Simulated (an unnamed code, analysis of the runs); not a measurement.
# Scatterers in a linear Os chain, part 2 of 3

Which defect blocks the current most, and in which spin?

unnamed code; DFT PBE, plane waves, PAW; relaxation of a chain's period (the session's first sound run).

So far, transmission at the energy nearest the Fermi level, one spin: step 5 (transmission between the leads, 14 atoms, spin none, defect …) 1.05.

## 7. The open system, 12 atoms, spin none, defect one atom moved sideways, not relaxed

This step: DFT PBE, plane waves, PAW; transmission of a junction in a chain (unnamed code).

System of this step: linear Os chain, one atom moved sideways, not relaxed. The cell holds 12 atoms: 12 Os. Its edges and angles: a = 7.500 Å, b = 7.500 Å, c = 26.918 Å, α = 90.0°, β = 90.0°, γ = 90.0°. Regions: held atoms, 8 atoms (8 Os); free atoms, 4 atoms (4 Os). Vacuum lies along a and b. The structure's axis is c.

The transmission is computed for this geometry in the same way.

File input.yaml:

```yaml
crystal:
  lattice:
    - [7.5, 0.0, 0.0]
    - [0.0, 7.5, 0.0]
    - [0.0, 0.0, 26.9181297725]
  atoms:
    - { symbol: Os, position: [0.5, 0.5, 0.0] }
    - { symbol: Os, position: [0.5, 0.5, 0.083333333] }
    - { symbol: Os, position: [0.5, 0.5, 0.166666667] }
    - { symbol: Os, position: [0.5, 0.5, 0.25] }
    - { symbol: Os, position: [0.5, 0.5, 0.333333333] }
    - { symbol: Os, position: [0.5, 0.5, 0.416666667] }
    - { symbol: Os, position: [0.553333333, 0.5, 0.5] }
    - { symbol: Os, position: [0.5, 0.5, 0.583333333] }
    - { symbol: Os, position: [0.5, 0.5, 0.666666667] }
    - { symbol: Os, position: [0.5, 0.5, 0.75] }
    - { symbol: Os, position: [0.5, 0.5, 0.833333333] }
    - { symbol: Os, position: [0.5, 0.5, 0.916666667] }
kpoints:
  mp_grid: { grid: [1, 1, 5] }
scf:
  occupations: { method: fermi_dirac, width: 0.05 }
hamiltonian:
  xc: pbe
output:
  transmission:
    e_range: [-2, 2]
    de: 0.035
    kmesh: [1, 1]
    reduced_basis: true
    leads: [[11, 0]]
  dos: { projected: true, e_range: [-4, 3] }
  write_potential: true
  write_density: true
  volumetric_format: npy
```

The run is started by

```
$ dft run input.yaml --threads 4 --pin off --max-ram 8192MiB --backend cpu --events-out ev --progress --plain --runs-dir out
```

Run time: 54 s. Hardware: 4 threads of Arm Neoverse V1, shared host; peak memory 2.4 GiB; 3.4 min of CPU time.

Numbers from this step:

| Quantity | Value |
| --- | --- |
| energy at zero smearing | -136555.1774 eV |
| transmission at the energy nearest the Fermi level, one spin | 5.781 |
| step of the lead's Hamiltonian | 3.1 meV |
| conductance of the junction | 5.773 G₀ |

Transmission, one spin against energy, zero at the Fermi level:

energy (eV), transmission, one spin and a bar from the least value:
```
    -2.00       3.87 ############
    -1.90       3.91 ############
    -1.79       3.95 ############
    -1.69       3.96 ############
    -1.58       3.98 #############
    -1.48       4.30 ###############
    -1.37       4.94 #####################
    -1.23       5.37 #########################
    -1.12       5.62 ###########################
    -1.02       5.80 #############################
    -0.92       5.89 #############################
    -0.81       5.95 ##############################
    -0.70       5.96 ##############################
    -0.67       5.96 ##############################
    -0.60       5.96 ##############################
    -0.49       5.94 ##############################
    -0.39       5.92 ##############################
    -0.28       5.89 #############################
    -0.18       5.86 #############################
    -0.07       5.82 #############################
    -0.01       5.78 ############################
     0.07       5.72 ############################
     0.17       5.57 ###########################
     0.28       5.30 ########################
     0.38       4.74 ###################
     0.48       3.64 ##########
     0.59       3.78 ###########
     0.69       3.81 ###########
     0.73       3.81 ###########
     0.80       3.81 ###########
     0.91       3.79 ###########
     1.01       3.75 ###########
     1.11       3.70 ##########
     1.22       3.61 #########
     1.36       3.37 #######
     1.47       2.54 
     1.57       2.74 ##
     1.68       2.79 ##
     1.78       2.81 ##
     1.89       2.84 ###
     1.99       2.85 ###
```

The open channels of the lead, one spin by energy, zero at the Fermi level:

energy (eV), open channels of the lead, one spin and a bar from the least value:
```
   -2.000       4.00 ##########
   -1.895       4.00 ##########
   -1.790       4.00 ##########
   -1.685       4.00 ##########
   -1.615       4.00 ##########
   -1.510       5.00 ####################
   -1.405       6.00 ##############################
   -1.300       6.00 ##############################
   -1.195       6.00 ##############################
   -1.090       6.00 ##############################
   -0.985       6.00 ##############################
   -0.915       6.00 ##############################
   -0.810       6.00 ##############################
   -0.705       6.00 ##############################
   -0.600       6.00 ##############################
   -0.495       6.00 ##############################
   -0.390       6.00 ##############################
   -0.285       6.00 ##############################
   -0.215       6.00 ##############################
   -0.110       6.00 ##############################
   -0.005       6.00 ##############################
    0.100       6.00 ##############################
    0.205       6.00 ##############################
    0.310       6.00 ##############################
    0.415       6.00 ##############################
    0.485       4.00 ##########
    0.590       4.00 ##########
    0.695       4.00 ##########
    0.800       4.00 ##########
    0.905       4.00 ##########
    1.010       4.00 ##########
    1.115       4.00 ##########
    1.185       4.00 ##########
    1.290       4.00 ##########
    1.395       4.00 ##########
    1.500       3.00 
    1.605       3.00 
    1.710       3.00 
    1.815       3.00 
    1.885       3.00
```

Projected DOS an atom over height of the atomic layer and energy from the Fermi level. Layers: Os Os Os Os Os Os Os Os Os Os Os Os (hydrogen named only where alone); broadened by a Gaussian of 0.15 eV, since few k-points sample the long cell.

Values in states/eV, 22 rows by 12 columns, each cell a mean:
```
1.17 1.09 0.95 0.90 0.94 0.96 0.97 0.96 0.94 0.90 0.95 1.09
0.96 0.92 0.89 0.97 1.07 1.04 0.98 1.04 1.07 0.97 0.89 0.92
0.87 0.82 0.78 0.81 0.90 1.03 1.08 1.03 0.90 0.81 0.78 0.82
1.40 1.52 1.52 1.33 1.29 1.49 1.69 1.49 1.29 1.33 1.52 1.52
2.65 2.86 3.00 2.83 2.63 2.50 2.46 2.50 2.63 2.83 3.00 2.86
2.59 2.53 2.49 2.59 2.72 2.68 2.45 2.68 2.72 2.59 2.49 2.53
2.31 2.18 2.22 2.21 2.19 2.41 2.49 2.41 2.19 2.21 2.22 2.18
2.21 2.09 2.14 2.22 2.01 2.33 2.43 2.33 2.01 2.22 2.14 2.09
2.12 2.24 2.10 2.27 2.05 2.32 2.60 2.32 2.05 2.27 2.10 2.24
2.28 2.25 2.33 2.27 2.16 2.48 2.88 2.48 2.16 2.27 2.33 2.25
2.73 2.85 2.85 2.62 3.02 3.09 2.93 3.09 3.02 2.62 2.85 2.85
3.59 3.43 3.45 3.60 3.79 3.01 2.63 3.01 3.79 3.60 3.45 3.43
2.24 2.19 2.27 2.14 2.07 1.73 1.78 1.73 2.07 2.14 2.27 2.19
1.20 1.31 1.19 1.19 1.26 1.38 1.41 1.38 1.26 1.19 1.19 1.31
1.44 1.52 1.41 1.58 1.57 1.50 1.51 1.50 1.57 1.58 1.41 1.52
1.31 1.37 1.34 1.39 1.26 1.13 1.21 1.13 1.26 1.39 1.34 1.37
0.78 0.68 0.72 0.75 0.62 0.76 0.89 0.76 0.62 0.75 0.72 0.68
0.79 0.57 0.64 0.77 0.54 0.77 1.04 0.77 0.54 0.77 0.64 0.57
0.58 0.65 0.71 0.58 0.60 0.79 0.84 0.79 0.60 0.58 0.71 0.65
0.53 0.86 0.93 0.54 0.77 1.01 0.88 1.01 0.77 0.54 0.93 0.86
0.92 0.85 0.71 0.68 0.91 1.04 0.99 1.04 0.91 0.68 0.71 0.85
1.44 1.02 0.47 0.69 1.26 1.28 1.08 1.28 1.26 0.69 0.47 1.02
```
Columns: height of the atomic layer (Å) from 0 to 24.7; rows upwards: energy from the Fermi level (eV) from -3.98 to 1.47.

The conductance is 5.77 G₀, with 6 channels a spin open in the lead. The lead's Hamiltonian steps by 3.1 meV, which the program lets pass, though it counts in the error estimate.

## 8. Landauer integrals, 12 atoms

This step: Landauer integrals over the computed T(E), interpolated linearly between its energies (analysis of the runs above).

Numbers from this step:

```yaml
conductance_at_300_k_interpolated_from_t_e: 5.772 G₀
thermopower_at_300_k: 0.9905 μV/K
lorenz_number_over_l0: 0.9968
```

T(E) held rigid; rough near sharp steps of T(E). Table of conductance at 300 K by shift of the leads' level:

shift of the leads' level (eV), conductance at 300 K (G₀) and a bar from the least value:
```
     -1.6       3.98 ############
     -1.4       4.77 ###################
     -1.2       5.44 #########################
     -1.0       5.81 #############################
     -0.8       5.95 ##############################
     -0.6       5.96 ##############################
     -0.4       5.92 ##############################
     -0.2       5.87 #############################
      0.0       5.77 ############################
      0.2       5.49 ##########################
      0.4       4.39 ###############
      0.6       3.78 ##########
      0.8       3.80 ##########
      1.0       3.75 #########
      1.2       3.62 ########
      1.4       3.16 ####
      1.6       2.75
```

T(E) held rigid; rough near sharp steps of T(E). Thermopower at 300 K against shift of the leads' level:

```csv
shift of the leads' level (eV),thermopower at 300 K (μV/K)
-1.65,-0.463
-1.55,-3.43
-1.45,-9.73
-1.40,-7.82
-1.30,-4.51
-1.20,-3.33
-1.10,-2.39
-1.05,-1.92
-0.95,-1.10
-0.85,-0.543
-0.75,-0.180
-0.65,0.0363
-0.60,0.115
-0.50,0.226
-0.40,0.285
-0.30,0.320
-0.20,0.395
-0.15,0.471
-0.05,0.756
0.05,1.31
0.15,2.35
0.20,3.22
0.30,6.89
0.40,17.1
0.50,1.80
0.60,-0.991
0.65,-0.502
0.75,0.0549
0.85,0.360
0.95,0.635
1.05,0.991
1.10,1.24
1.20,2.07
1.30,4.25
1.40,11.3
1.45,12.0
1.55,-0.947
1.65,-1.05
```

The two levels move by half the bias each and T(E) is held rigid. Current from the zero-bias T(E) against bias:

```csv
bias (V),current from the zero-bias T(E) (μA)
0.000,0
0.100,44.7
0.200,89.3
0.300,134
0.400,178
0.500,222
0.600,265
0.700,307
0.800,348
0.900,387
1.000,425
1.100,462
1.200,500
1.300,538
1.400,575
1.500,613
1.600,651
1.700,689
1.800,726
1.900,764
2.000,801
```

The thermopower is 0.990 μV/K. The Lorenz ratio is 1.00, where the Wiedemann-Franz law gives 1. Moving the level by up to 0.1 eV either way gives 0.59 to 1.7 μV/K.

## 9. Relaxing the junction, spin collinear, defect CN placed at the side, bridge site

This step: DFT PBE, plane waves, PAW; relaxation of a junction in a chain, ends held (unnamed code).

System of this step: linear Os chain, CN placed at the side, bridge site. The cell holds 14 atoms: 12 Os, 1 C and 1 N. Cell: a = 7.500 Å, b = 7.500 Å, c = 26.918 Å, α = 90.0°, β = 90.0°, γ = 90.0°. Regions: held atoms, 7 atoms (7 Os); free atoms, 7 atoms (5 Os, 1 C and 1 N). Vacuum lies along a and b. The structure's axis is c.

File input.yaml:

```yaml
crystal:
  lattice:
    - [7.5, 0.0, 0.0]
    - [0.0, 7.5, 0.0]
    - [0.0, 0.0, 26.9181297725]
  atoms:
    - { symbol: Os, position: [0.5, 0.5, 0.0] }
    - { symbol: Os, position: [0.5, 0.5, 0.083333333] }
    - { symbol: Os, position: [0.5, 0.5, 0.166666667] }
    - { symbol: Os, position: [0.5, 0.5, 0.25] }
    - { symbol: Os, position: [0.5, 0.5, 0.333333333] }
    - { symbol: Os, position: [0.5, 0.5, 0.416666667] }
    - { symbol: Os, position: [0.5, 0.5, 0.5] }
    - { symbol: Os, position: [0.5, 0.5, 0.583333333] }
    - { symbol: Os, position: [0.5, 0.5, 0.666666667] }
    - { symbol: Os, position: [0.5, 0.5, 0.75] }
    - { symbol: Os, position: [0.5, 0.5, 0.833333333] }
    - { symbol: Os, position: [0.5, 0.5, 0.916666667] }
    - { symbol: C, position: [0.5, 0.721530007, 0.549750856] }
    - { symbol: "N", position: [0.5, 0.877530007, 0.549750856], spin: 0.3 }
magnetization:
  spin_polarized: true
kpoints:
  mp_grid: { grid: [1, 1, 3] }
scf:
  occupations: { method: fermi_dirac, width: 0.05 }
hamiltonian:
  xc: pbe
relax:
  constraints: [{ sites: [0, 1, 2, 3, 9, 10, 11] }]
  f_tol: 0.03
  max_steps: 40
```

Wall time 33 min (4 threads); peak memory 3.9 GiB.

Step by step (22 of 39):

```csv
step,energy less that of the first step (eV),largest force component (eV/Å)
1,0.0000,3.0909
3,-0.4709,1.0925
5,-1.2058,1.0087
6,-1.6271,1.2350
8,-2.1406,0.8329
10,-2.3410,0.4524
12,-2.3933,0.3174
14,-2.5806,0.3172
15,-2.6253,0.4201
17,-2.6845,0.3821
19,-2.7661,0.2888
21,-2.8810,0.5266
23,-3.0538,0.9385
25,-3.2716,1.3091
26,-3.4140,1.2521
28,-3.8263,1.2080
30,-4.4043,1.1248
32,-4.9580,0.7608
34,-5.2848,0.3640
35,-5.3261,0.3589
37,-5.3457,0.1533
39,-5.3467,0.0285
```

The run keeps the 2 symmetry operations that it works with, so distortions that break them were not tested.

The atoms that moved most (Å):

```csv
atom,dx,dy,dz,length
N14,0.000,-1.387,2.060,2.483
Os7,0.000,1.906,-1.249,2.279
Os5,0.000,1.719,-0.747,1.874
Os9,0.000,1.673,0.781,1.846
Os8,0.000,0.459,-1.777,1.836
Os6,0.000,0.751,-0.953,1.213
C13,0.000,-0.622,0.903,1.096
```

This step gave:

- energy at zero smearing: -137195.2874 eV
- total moment: -1.579 μB
- absolute moment: 11.55 μB

Site moment by atom:

```csv
atom,site moment (μB)
Os1,-0.91
Os2,0.83
Os3,0.43
Os4,-0.65
Os5,0.20
Os6,0.50
Os7,-0.35
Os8,-0.44
Os9,-0.61
Os10,-0.29
Os11,1.01
Os12,-0.22
C13,0.00
N14,0.00
```

The largest force component on a free atom ends at 0.029 eV/Å, under the limit of 0.03. C ends nearest to N at 1.23 Å and Os at 1.87 Å. 5 atoms of the wire itself, hydrogen apart, moved by over 0.45 Å, up to 2.28 Å.

## 10. Transmission between the leads, 14 atoms, spin collinear, defect CN placed at the side, bridge site

This step: DFT PBE, plane waves, PAW; transmission of a junction in a chain (unnamed code).

The transmission is computed for this geometry, now with spin, unlike the transmission run before, since moments are present or seeded here.

File input.yaml:

```yaml
crystal:
  lattice:
    - [7.5, 0.0, 0.0]
    - [0.0, 7.5, 0.0]
    - [0.0, 0.0, 26.9181297725]
  atoms:
    - { symbol: Os, position: [0.5, 0.5, 0.0] }
    - { symbol: Os, position: [0.5, 0.5, 0.083333333] }
    - { symbol: Os, position: [0.5, 0.5, 0.166666667] }
    - { symbol: Os, position: [0.5, 0.5, 0.25] }
    - { symbol: Os, position: [0.5, 0.7291537699, 0.3055667262], spin: 0.2 }
    - { symbol: Os, position: [0.5, 0.6001800334, 0.3812763416], spin: 0.5 }
    - { symbol: Os, position: [0.5, 0.754149716, 0.4535844767], spin: -0.35 }
    - { symbol: Os, position: [0.5, 0.561266576, 0.5173106556], spin: -0.44 }
    - { symbol: Os, position: [0.5, 0.723005206, 0.6956817762], spin: -0.61 }
    - { symbol: Os, position: [0.5, 0.5, 0.75] }
    - { symbol: Os, position: [0.5, 0.5, 0.833333333] }
    - { symbol: Os, position: [0.5, 0.5, 0.916666667] }
    - { symbol: C, position: [0.5, 0.6386452302, 0.5833050135] }
    - { symbol: "N", position: [0.5, 0.6926269348, 0.6262803487] }
magnetization:
  spin_polarized: true
kpoints:
  mp_grid: { grid: [1, 1, 5] }
scf:
  occupations: { method: fermi_dirac, width: 0.05 }
hamiltonian:
  xc: pbe
output:
  transmission:
    e_range: [-2, 2]
    de: 0.035
    kmesh: [1, 1]
    reduced_basis: true
    leads: [[11, 0]]
  dos: { projected: true, e_range: [-4, 3] }
  write_potential: true
  write_density: true
  volumetric_format: npy
```

Wall time 5.3 min (4 threads); peak memory 4.1 GiB; 20 min of CPU time.

This step gave:

| Property | Result |
| --- | --- |
| energy at zero smearing | -137195.2887 eV |
| total moment | -1.652 μB |
| absolute moment | 11.59 μB |
| transmission at the energy nearest the Fermi level, spin up | 1.042 |
| transmission at the energy nearest the Fermi level, spin down | 1.494 |
| channels at the energy nearest the Fermi level, spin up | 6 |
| channels at the energy nearest the Fermi level, spin down | 6 |
| step of the lead's Hamiltonian | 660.3 meV |
| conductance of the junction | 1.253 G₀ |

The transmission by energy, zero at the Fermi level:

```csv
energy (eV),spin up,spin down
-2.00,0.186,0.462
-1.90,0.102,0.382
-1.79,0.160,0.397
-1.69,0.509,0.303
-1.58,0.457,0.141
-1.48,0.272,0.814
-1.37,0.0713,0.907
-1.23,0.0753,0.680
-1.12,0.0675,0.543
-1.02,0.422,1.17
-0.92,0.465,1.37
-0.81,0.788,1.29
-0.70,0.533,1.30
-0.60,0.984,1.41
-0.53,1.36,1.49
-0.49,1.23,1.68
-0.39,0.587,1.59
-0.28,0.585,1.46
-0.18,0.739,1.51
-0.07,0.935,1.54
-0.01,1.04,1.49
0.07,1.14,1.32
0.17,1.40,0.887
0.28,1.91,0.596
0.31,1.92,0.498
0.38,1.52,0.382
0.48,1.45,0.572
0.59,1.56,1.02
0.69,1.41,1.06
0.80,1.63,0.558
0.91,1.01,0.650
1.01,1.03,0.949
1.11,1.74,0.884
1.22,1.02,0.606
1.36,0.773,0.492
1.47,0.566,0.441
1.57,0.435,0.440
1.68,0.253,0.228
1.78,0.191,0.185
1.89,0.178,0.278
1.99,0.280,0.418
```

Open channels of the lead against energy, zero at the Fermi level:

```csv
energy (eV),spin up,spin down
-2.000,4,4
-1.790,4,4
-1.615,4,4
-1.405,4,6
-1.195,6,6
-0.985,6,6
-0.810,6,6
-0.600,6,6
-0.390,6,6
-0.215,6,6
-0.005,6,6
0.205,6,6
0.415,6,4
0.590,6,4
0.800,4,4
1.010,4,4
1.185,4,4
1.395,4,4
1.605,4,3
1.815,3,3
```

Projected DOS an atom over height of the atomic layer and energy from the Fermi level. Layers: Os Os Os Os Os Os Os Os C N Os Os Os Os (hydrogen named only where alone); broadened by a Gaussian of 0.15 eV, since few k-points sample the long cell.

Ten even steps from '0' (0.11 states/eV) to '9' (4.16 states/eV), each cell a mean:
```
22333331002322
32223442001222
12223443002221
56643333004565
75554444005466
22243233005233
23322112003223
46833333004437
65935435005449
44734336006447
23343316005333
35242315004344
99442425003285
64344333003353
42355453004542
44455563003543
21123121002321
01012021003411
10123143001201
10134573001201
22233541001321
23331111001442
```
Columns: height of the atomic layer (Å) from 0 to 24.7 (not evenly spaced); rows upwards: energy from the Fermi level (eV) from -3.98 to 1.47.

Site moment by atom:

```csv
atom,site moment (μB)
Os1,-0.90
Os2,0.83
Os3,0.42
Os4,-0.65
Os5,0.20
Os6,0.49
Os7,-0.35
Os8,-0.44
Os9,-0.62
Os10,-0.29
Os11,1.02
Os12,-0.24
C13,0.00
N14,0.00
```

The conductance is 1.25 G₀, with 6 spin-up and 6 spin-down channels open in the lead. The lead's Hamiltonian steps by 660.3 meV, which the program calls too much for a lead. The largest term of the program's error estimate is 131 %.

## 11. Landauer integrals, 14 atoms

This step: Landauer integrals over the computed T(E), interpolated linearly between its energies (analysis of the runs above).

Numbers from this step:

- conductance at 300 K, interpolated from T(E): 1.252 G₀
- thermopower at 300 K: 0.5798 μV/K
- Lorenz number over L0: 0.9717
- spin polarisation of the transmission: -17.21 %

T(E) held rigid; rough near sharp steps of T(E). The conductance at 300 K by shift of the leads' level:

```csv
shift of the leads' level (eV),conductance at 300 K (G₀)
-1.6,0.335
-1.4,0.516
-1.2,0.375
-1.0,0.806
-0.8,1.01
-0.6,1.21
-0.4,1.14
-0.2,1.10
0.0,1.25
0.2,1.18
0.4,0.944
0.6,1.22
0.8,1.05
1.0,1.01
1.2,0.888
1.4,0.573
1.6,0.370
```

T(E) held rigid; rough near sharp steps of T(E). Table of thermopower at 300 K by shift of the leads' level:

```csv
shift of the leads' level (eV),thermopower at 300 K (μV/K)
-1.65,6.30
-1.55,-28.2
-1.40,8.88
-1.30,13.2
-1.20,1.68
-1.10,-43.9
-0.95,-11.1
-0.85,-5.47
-0.75,-0.544
-0.65,-11.9
-0.50,2.28
-0.40,13.6
-0.30,0.0141
-0.15,-6.59
-0.05,-2.53
0.05,3.37
0.15,1.16
0.30,9.31
0.40,11.0
0.50,-14.2
0.65,1.63
0.75,8.72
0.85,13.2
0.95,-10.0
1.10,7.46
1.20,21.7
1.30,14.5
1.40,15.6
1.55,21.2
1.65,34.7
```

The two levels move by half the bias each and T(E) is held rigid. Table of current from the zero-bias T(E) by bias:

```csv
bias (V),current from the zero-bias T(E) (μA)
0.000,0
0.100,9.66
0.200,19.1
0.300,28.3
0.400,37.2
0.500,46.0
0.600,54.7
0.700,63.1
0.800,71.2
0.900,79.4
1.000,88.2
1.100,97.4
1.200,107
1.300,116
1.400,125
1.500,133
1.600,141
1.700,149
1.800,157
1.900,164
2.000,171
```

The thermopower is 0.580 μV/K. The Lorenz ratio is 0.97, where the Wiedemann-Franz law gives 1. Moving the level by up to 0.1 eV either way gives -5.1 to 4.0 μV/K.

[end of part 2 of 3]

[Logs are printed without paths, hosts, clocks, repeated set-up lines and the standing remarks that a program may print on its own settings, such as how far it seeks lower states.]

[Hosts, paths, dates, database ids (printed as entryN), source tags and the programs' standing remarks are cut or masked in the printed files.]
